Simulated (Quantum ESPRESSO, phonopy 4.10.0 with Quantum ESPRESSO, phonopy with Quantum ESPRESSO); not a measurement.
# WS2, 3 layers: zone-centre modes from displaced atoms

Is this structure of WS2, 3 layers stable at the zone centre?

Method: DFT PBEsol+D3(BJ), plane waves, GBRV ultrasoft pseudopotentials (first level), in Quantum ESPRESSO 7.5.

This is a report of a sequence of runs, with most program output left out.

## Step 1: Starting point

The cell holds 9 atoms: 3 W and 6 S. Its edges and angles: a = 3.155 Å, b = 3.155 Å, c = 30.460 Å, α = 90.0°, β = 90.0°, γ = 120.0°. Vacuum lies along c.

## Step 2: The level's own cell, Quantum ESPRESSO PBEsol+D3(BJ)

A level has its own equilibrium cell, which is sought here; levels that aren't relaxed below take the first one's cell. Plane waves with GBRV ultrasoft potentials: the basis doesn't move with the atoms and converges with the cutoff.

relax.py reads:

```python
import os
import numpy as np
from ase.io import read, write
from ase.calculators.espresso import Espresso, EspressoProfile
from ase.constraints import FixSymmetry
from ase.optimize import BFGS
from ase.filters import FrechetCellFilter

def calculator(label):
    return Espresso(profile=EspressoProfile(command='mpirun -n 4 pw.x -nk 4', pseudo_dir=os.path.abspath('pseudo')), directory=label,
                    pseudopotentials={'W': 'W.upf', 'S': 'S.upf'}, kpts=(9, 9, 1),
                    input_data=dict(ecutwfc=54.0, ecutrho=324.0, occupations='smearing', smearing='gaussian', degauss=0.002, conv_thr=1e-10,
                                    mixing_beta=0.7, electron_maxstep=200, tprnfor=True, tstress=True, disk_io='none', vdw_corr='dft-d3', dftd3_version=4))

atoms = read('POSCAR')
atoms.set_constraint(FixSymmetry(atoms, symprec=1e-3))
atoms.calc = calculator('relax')
opt = BFGS(FrechetCellFilter(atoms, mask=[1, 1, 0, 0, 0, 1]), trajectory='relax.traj')
if not opt.run(fmax=0.002, steps=80):
    raise RuntimeError('relaxation not converged')
print('cell', atoms.cell.cellpar().round(4), 'volume per atom', round(atoms.get_volume() / len(atoms), 4))
```

POSCAR reads:

```
W  S 
 1.0000000000000000
     1.5774999999999999   -2.7323101489399035    0.0000000000000000
     1.5774999999999999    2.7323101489399035    0.0000000000000000
     0.0000000000000000    0.0000000000000000   30.4600000000000009
 W   S  
   3   6
Direct
  0.3333333333333333  0.6666666666666666  0.2977675640183847
  0.6666666666666666  0.3333333333333334  0.4999999999999999
  0.3333333333333333  0.6666666666666666  0.7022324359816152
  0.6666666666666666  0.3333333333333334  0.3493105712409718
  0.6666666666666666  0.3333333333333334  0.2462245567957977
  0.3333333333333333  0.6666666666666666  0.5515430072225870
  0.3333333333333333  0.6666666666666666  0.4484569927774130
  0.6666666666666666  0.3333333333333334  0.7537754432042022
  0.6666666666666666  0.3333333333333334  0.6506894287590281
```

Started as:

```console
$ python relax.py
```

Elapsed: 27 min, on 4 MPI ranks of Arm Neoverse V2, shared host; 1.8 h of CPU time.

Step by step:

```csv
step,energy less that of the first step (eV),largest force (eV/Å),volume (Å³)
1,0.0000,0.1681,262.58
2,-0.0059,0.1177,262.23
3,-0.0245,0.2479,259.94
4,-0.0286,0.2519,259.34
5,-0.0427,0.1271,256.49
6,-0.0439,0.0576,256.30
7,-0.0442,0.0507,256.38
8,-0.0445,0.0719,256.46
9,-0.0457,0.1192,256.65
10,-0.0481,0.1821,256.91
11,-0.0534,0.2592,257.29
12,-0.0617,0.2983,257.67
13,-0.0690,0.2183,257.69
14,-0.0733,0.0566,257.35
15,-0.0737,0.0228,257.12
16,-0.0737,0.0154,257.09
17,-0.0737,0.0031,257.08
18,-0.0737,0.0002,257.09
```

```csv
cell as run,before,after,change
a (Å),3.155,3.122,-1.1 %
b (Å),3.155,3.122,-1.1 %
```

The atoms that moved most (Å, along periodic axes as changes of fractional coordinates times the final cell, across vacuum about the mean position):

```csv
atom,dx,dy,dz,length
S4,0.000,0.000,0.237,0.237
S9,0.000,0.000,-0.237,0.237
W3,0.000,0.000,-0.234,0.234
W1,0.000,0.000,0.234,0.234
S8,0.000,0.000,-0.230,0.230
S5,0.000,0.000,0.230,0.230
```

Final coordinates:

```
W S
1.0
     1.56093   -2.70361    0.00000
     1.56093    2.70361    0.00000
     0.00000    0.00000   30.46000
W S
3 6
Direct
  0.33333 0.66667 0.30544
  0.66667 0.33333 0.50000
  0.33333 0.66667 0.69456
  0.66667 0.33333 0.35708
  0.66667 0.33333 0.25377
  0.33333 0.66667 0.55162
  0.33333 0.66667 0.44838
  0.66667 0.33333 0.74623
  0.66667 0.33333 0.64292
```

Numbers from this step:

```
area per atom : 0.938 Å²
```

The cutoff is raised for this step, since the stress converges more slowly than the forces and a low one would shrink the cell.

## Step 3: Forces on displaced atoms, Quantum ESPRESSO PBEsol+D3(BJ) (own cell)

At the zone centre all cells move alike, so single atoms of the unit cell are moved, by 0.02 Å along the few directions that symmetry leaves unlike.

forces.py reads:

```python
import os
import numpy as np
from ase.io import read, write
from ase.calculators.espresso import Espresso, EspressoProfile
from glob import glob

def calculator(label):
    return Espresso(profile=EspressoProfile(command='mpirun -n 4 pw.x -nk 4', pseudo_dir=os.path.abspath('pseudo')), directory=label,
                    pseudopotentials={'W': 'W.upf', 'S': 'S.upf'}, kpts=(9, 9, 1),
                    input_data=dict(ecutwfc=40.0, ecutrho=240.0, occupations='smearing', smearing='gaussian', degauss=0.002, conv_thr=1e-10,
                                    mixing_beta=0.7, electron_maxstep=200, tprnfor=True, tstress=False, disk_io='none', vdw_corr='dft-d3', dftd3_version=4))

forces = []
for name in sorted(glob('POSCAR-*')):
    atoms = read(name, format='vasp')
    atoms.calc = calculator(name.replace('POSCAR', 'disp'))
    forces.append(atoms.get_forces())
    print(name, 'energy', round(atoms.get_potential_energy(), 6), 'eV  largest force', round(float(abs(forces[-1]).max()), 5), 'eV/A', flush=True)
np.save('forces.npy', np.array(forces))
```

POSCAR reads:

```
W  S 
 1.0000000000000000
     1.5609301961119360   -2.7036104067343247    0.0000000000000000
     1.5609301961119360    2.7036104067343247    0.0000000000000000
     0.0000000000000000    0.0000000000000000   30.4600000000000009
 W   S  
   3   6
Direct
  0.3333333333333333  0.6666666666666666  0.3054356999999999
  0.6666666666666667  0.3333333333333334  0.4999999999999999
  0.3333333333333333  0.6666666666666666  0.6945642999999999
  0.6666666666666667  0.3333333333333334  0.3570836999999999
  0.6666666666666667  0.3333333333333334  0.2537658000000000
  0.3333333333333333  0.6666666666666666  0.5516226000000000
  0.3333333333333333  0.6666666666666666  0.4483773999999999
  0.6666666666666667  0.3333333333333334  0.7462342000000000
  0.6666666666666667  0.3333333333333334  0.6429162999999999
```

displace.py reads:

```python
import phonopy
from phonopy.interface.calculator import read_crystal_structure, write_supercells_with_displacements

cell, info = read_crystal_structure('POSCAR', interface_mode='vasp')
ph = phonopy.Phonopy(cell, supercell_matrix=[1, 1, 1], primitive_matrix='P')
ph.generate_displacements(distance=0.02, is_diagonal=False)
write_supercells_with_displacements('vasp', ph.supercell, ph.supercells_with_displacements)
ph.save('phonopy_disp.yaml')
print(len(ph.supercells_with_displacements), 'displaced supercells of', len(ph.supercell), 'atoms')
```

Started as:

```console
$ python displace.py
$ python forces.py
```

It took 22 min on 4 MPI ranks; 89 min of CPU time.

The largest force components lie between 0.19 and 0.69 eV/Å. The forces are taken at 40 Ry, well under the cutoff of the relaxation, so they carry a larger basis error.

## Step 4: Force constants by phonopy, Quantum ESPRESSO PBEsol+D3(BJ) (own cell)

Forces over shifts give the constants, symmetry fills in the rest, and the drift of the forces is removed so that the acoustic modes vanish at Γ.

phonons.py reads:

```python
import numpy as np
import phonopy

ph = phonopy.load('phonopy_disp.yaml', produce_fc=False, is_nac=False)
f = np.load('forces.npy')
ph.forces = f - f.mean(axis=1, keepdims=True)
ph.produce_force_constants()
ph.symmetrize_force_constants()
ph.run_qpoints([[0, 0, 0]])
print('THz', np.round(ph.qpoints.frequencies[0], 3))
ph.set_irreps([0, 0, 0], degeneracy_tolerance=0.05)
ph.show_irreps()
```

Started as:

```console
$ python phonons.py
```

Worked out from the results:

```
highest optical zone-centre mode (no LO-TO term) : 445.5 cm⁻¹
lowest optical zone-centre mode                  : 17.99 cm⁻¹
```

No LO-TO term; unit eigenvectors of the mass-weighted matrix. The modes at Γ (shares of kinetic energy by element, %):

```csv
mode,frequency (cm⁻¹),W %,S %
1,0.0,74,26
2,0.0,74,26
3,0.0,74,26
4,18.0,74,26
5,18.0,74,26
6,30.1,75,25
7,30.6,75,25
8,30.6,75,25
9,51.4,75,25
10,297.9,0,100
11,297.9,0,100
12,299.1,0,100
13,299.1,0,100
14,301.0,0,100
15,301.0,0,100
16,358.5,26,74
17,358.5,26,74
18,359.0,26,74
19,359.0,26,74
20,359.1,26,74
21,359.1,26,74
22,419.1,0,100
23,421.2,0,100
24,425.6,1,99
25,441.4,26,74
26,443.7,25,75
27,445.5,24,76
```

Displacements in mode 5 (18.0 cm⁻¹), the largest set to 1:
```
W1   0.55 -0.99  0.00
W2   0.00  0.00  0.00
W3  -0.55  0.99  0.00
S4   0.54 -0.98  0.00
S5   0.55 -1.00  0.00
S6  -0.01  0.02  0.00
S7   0.01 -0.02  0.00
S8  -0.55  1.00  0.00
S9  -0.54  0.98  0.00
```

Displacements in mode 27 (445.5 cm⁻¹), the largest set to 1:
```
W1   0.00  0.00  0.22
W2   0.00  0.00 -0.34
W3   0.00  0.00  0.22
S4   0.00  0.00 -0.73
S5   0.00  0.00 -0.54
S6   0.00  0.00  1.00
S7   0.00  0.00  1.00
S8   0.00  0.00 -0.54
S9   0.00  0.00 -0.73
```

The lowest optical mode at Γ lies at 18 cm⁻¹. The 6 lowest optical modes, in which whole layers slide or breathe, lie at 18, 30, 31 and 51 cm⁻¹.

## Step 5: The level's own cell, Quantum ESPRESSO PBEsol+D2

The potential files stay those of the level before.

This step: DFT PBEsol+D2, plane waves, GBRV ultrasoft pseudopotentials (Quantum ESPRESSO 7.5).

relax.py: that of step 2 with these lines changed.

```diff
@@ -12,3 +12,3 @@
                     input_data=dict(ecutwfc=54.0, ecutrho=324.0, occupations='smearing', smearing='gaussian', degauss=0.002, conv_thr=1e-10,
-                                    mixing_beta=0.7, electron_maxstep=200, tprnfor=True, tstress=True, disk_io='none', vdw_corr='dft-d3', dftd3_version=4))
+                                    mixing_beta=0.7, electron_maxstep=200, tprnfor=True, tstress=True, disk_io='none', vdw_corr='grimme-d2'))
```

POSCAR is that of step 3.

Started as:

```console
$ python relax.py
```

Elapsed: 28 min, on 4 MPI ranks; 1.8 h of CPU time.

Step by step:

```csv
step,energy less that of the first step (eV),largest force (eV/Å),volume (Å³)
1,0.0000,0.0647,257.09
2,-0.0008,0.0477,257.20
3,-0.0042,0.1191,258.06
4,-0.0057,0.1112,258.63
5,-0.0073,0.0754,259.46
6,-0.0077,0.0463,259.72
7,-0.0079,0.0321,259.79
8,-0.0079,0.0209,259.79
9,-0.0079,0.0138,259.78
10,-0.0080,0.0215,259.78
11,-0.0080,0.0323,259.79
12,-0.0082,0.0567,259.81
13,-0.0084,0.0774,259.83
14,-0.0088,0.0810,259.87
15,-0.0091,0.0457,259.89
16,-0.0091,0.0086,259.88
17,-0.0091,0.0020,259.87
18,-0.0091,0.0015,259.87
```

```csv
cell as run,before,after,change
a (Å),3.122,3.139,+0.5 %
b (Å),3.122,3.139,+0.5 %
```

The atoms that moved most (Å, along periodic axes as changes of fractional coordinates times the final cell, across vacuum about the mean position):

```csv
atom,dx,dy,dz,length
S5,0.000,0.000,0.051,0.051
S8,0.000,0.000,-0.051,0.051
W1,0.000,0.000,0.044,0.044
W3,0.000,0.000,-0.044,0.044
S4,0.000,0.000,0.034,0.034
S9,0.000,0.000,-0.034,0.034
S7,0.000,0.000,0.010,0.010
S6,0.000,0.000,-0.010,0.010
```

The relaxed structure:

```
CELL_PARAMETERS angstrom
1.56935 -2.71819 0.00000
1.56935 2.71819 0.00000
0.00000 0.00000 30.46000
ATOMIC_POSITIONS crystal
W 0.33333 0.66667 0.30689
W 0.66667 0.33333 0.50000
W 0.33333 0.66667 0.69311
S 0.66667 0.33333 0.35819
S 0.66667 0.33333 0.25545
S 0.33333 0.66667 0.55129
S 0.33333 0.66667 0.44871
S 0.66667 0.33333 0.74455
S 0.66667 0.33333 0.64181
```

Numbers from this step:

* area per atom: 0.948 Å²

The cutoff is raised for this step, since the stress converges more slowly than the forces and a low one would shrink the cell.

## Step 6: Forces on displaced atoms, Quantum ESPRESSO PBEsol+D2 (own cell)

forces.py: that of step 3 with these lines changed.

```diff
@@ -10,3 +10,3 @@
                     input_data=dict(ecutwfc=40.0, ecutrho=240.0, occupations='smearing', smearing='gaussian', degauss=0.002, conv_thr=1e-10,
-                                    mixing_beta=0.7, electron_maxstep=200, tprnfor=True, tstress=False, disk_io='none', vdw_corr='dft-d3', dftd3_version=4))
+                                    mixing_beta=0.7, electron_maxstep=200, tprnfor=True, tstress=False, disk_io='none', vdw_corr='grimme-d2'))
```

POSCAR reads:

```
W  S 
 1.0000000000000000
     1.5693466944890326   -2.7181882095452763    0.0000000000000000
     1.5693466944890326    2.7181882095452763    0.0000000000000000
     0.0000000000000000    0.0000000000000000   30.4600000000000009
 W   S  
   3   6
Direct
  0.3333333333333331  0.6666666666666665  0.3068854000000000
  0.6666666666666665  0.3333333333333333  0.4999999999999999
  0.3333333333333331  0.6666666666666665  0.6931145999999999
  0.6666666666666665  0.3333333333333333  0.3581864000000000
  0.6666666666666665  0.3333333333333333  0.2554508000000000
  0.3333333333333331  0.6666666666666665  0.5512928000000000
  0.3333333333333331  0.6666666666666665  0.4487071999999999
  0.6666666666666665  0.3333333333333333  0.7445491999999999
  0.6666666666666665  0.3333333333333333  0.6418135999999999
```

displace.py is that of step 3.

Started as:

```console
$ python displace.py
$ python forces.py
```

Elapsed: 21 min, on 4 MPI ranks.

The largest force components lie between 0.19 and 0.68 eV/Å. The forces are taken at 40 Ry, well under the cutoff of the relaxation, so they carry a larger basis error.

## Step 7: From forces to phonons, Quantum ESPRESSO PBEsol+D2 (own cell)

phonons.py is that of step 4.

Started as:

```console
$ python phonons.py
```

Numbers from this step:

* highest optical zone-centre mode (no LO-TO term): 446.3 cm⁻¹
* lowest optical zone-centre mode: 18.2 cm⁻¹

No LO-TO term; unit eigenvectors of the mass-weighted matrix. The modes at Γ (shares of kinetic energy by element, %):

```csv
mode,frequency (cm⁻¹),W %,S %
1,0.0,74,26
2,0.0,74,26
3,0.0,74,26
4,18.2,74,26
5,18.2,74,26
6,29.6,75,25
7,31.4,75,25
8,31.4,75,25
9,50.4,76,24
10,296.3,0,100
11,296.3,0,100
12,297.4,0,100
13,297.4,0,100
14,299.8,0,100
15,299.8,0,100
16,357.2,25,75
17,357.2,25,75
18,357.3,26,74
19,357.3,26,74
20,357.3,26,74
21,357.3,26,74
22,417.8,0,100
23,420.3,1,99
24,426.0,2,98
25,439.5,26,74
26,443.2,24,76
27,446.3,24,76
```

The highest optical mode goes from 445.5 cm⁻¹ in the first level to 446.3 cm⁻¹, in a cell 1.1 % larger. The 6 lowest optical modes, in which whole layers slide or breathe, lie at 18, 30, 31 and 50 cm⁻¹.

## Step 8: Side by side: Quantum ESPRESSO PBEsol+D3(BJ) GBRV ultrasoft 40 (own cell) and Quantum ESPRESSO PBEsol+D2 GBRV ultrasoft 40 (own cell)

Modes are matched by rank at each shared wavevector, so modes of unlike symmetry can be paired where their order differs.

Numbers from this step:

```
root-mean-square difference : 1.26 cm⁻¹
largest difference          : 1.9 cm⁻¹
```

The 12 of 24 modes that differ most. Frequencies side by side:

```csv
q (reciprocal lattice),mode,Quantum ESPRESSO PBEsol+D3(BJ) GBRV ultrasoft 40 (own cell) (cm⁻¹),Quantum ESPRESSO PBEsol+D2 GBRV ultrasoft 40 (own cell) (cm⁻¹)
0 0 0,10,297.9,296.3
0 0 0,11,297.9,296.3
0 0 0,12,299.1,297.4
0 0 0,13,299.1,297.4
0 0 0,16,358.5,357.2
0 0 0,17,358.5,357.2
0 0 0,18,359,357.3
0 0 0,19,359,357.3
0 0 0,20,359.1,357.3
0 0 0,21,359.1,357.3
0 0 0,22,419.1,417.8
0 0 0,25,441.4,439.5
```

The largest difference on the solved modes is 1.90 cm⁻¹, 0.43 % of the first level's highest frequency.

## Step 9: The ladder

Results and cost are set side by side.

Optical modes at the zone centre, no LO-TO term; the CPU times of displaced-cell rows hold their relaxation where they had one. Levels:

```csv
level,volume (Å³/atom),highest (cm⁻¹),median (cm⁻¹),lowest optical (cm⁻¹),imaginary modes,CPU time (s)
Quantum ESPRESSO PBEsol+D3(BJ) GBRV ultrasoft 40 (own cell),28.57,445.5,329.7,18,0,11737
Quantum ESPRESSO PBEsol+D2 GBRV ultrasoft 40 (own cell),28.88,446.3,328.5,18.2,0,11749
```

The highest mode spans 445.5 to 446.3 cm⁻¹ over the rows.

## Step 10: Results

```
space group after relaxation                                                                 : P-6m2
highest and lowest optical mode, Quantum ESPRESSO PBEsol+D3(BJ) GBRV ultrasoft 40 (own cell) : 446 and 18 cm⁻¹
highest and lowest optical mode, Quantum ESPRESSO PBEsol+D2 GBRV ultrasoft 40 (own cell)     : 446 and 18 cm⁻¹
highest optical zone-centre mode (no LO-TO term) (first level)                               : 445.5 cm⁻¹
```

What this shows: With Quantum ESPRESSO PBEsol+D3(BJ) the optical modes of WS2 at the zone centre run from 18 to 446 cm⁻¹, so it is stable at Γ. Each in its own relaxed cell, Quantum ESPRESSO PBEsol+D2 GBRV ultrasoft 40 misses Quantum ESPRESSO PBEsol+D3(BJ) GBRV ultrasoft 40 by 0.28 % of its highest frequency (root mean square). The rigid-layer modes lie at 18, 30, 31 and 51 cm⁻¹ with PBEsol+D3(BJ); 18, 30, 31 and 50 cm⁻¹ with PBEsol+D2. For D2 with PBEsol, pw.x's default scale, that of PBE, was used. Where modes are paired by rank, a crossing of modes can hide larger changes than these shares show. No row of the table has an imaginary mode at the zone centre; other wavevectors were not solved. These are harmonic frequencies at zero temperature: anharmonic shifts and linewidths and thermal expansion are left out. Spin-orbit coupling is left out, which can matter for the heavy elements here. The sheet is repeated along c with vacuum between and no cut of the Coulomb interaction. The slab follows the bulk's usual stacking. Volumes include the vacuum, so their changes are changes of area.

[Host names and launcher messages were left out of these logs when they were recorded.]

[Logs are printed without paths, hosts, clocks, repeated set-up lines and the standing remarks that a program may print on its own settings, such as how far it seeks lower states.]

[Hosts, paths, dates, database ids (printed as entryN), source tags and the programs' standing remarks are cut or masked in the printed files.]
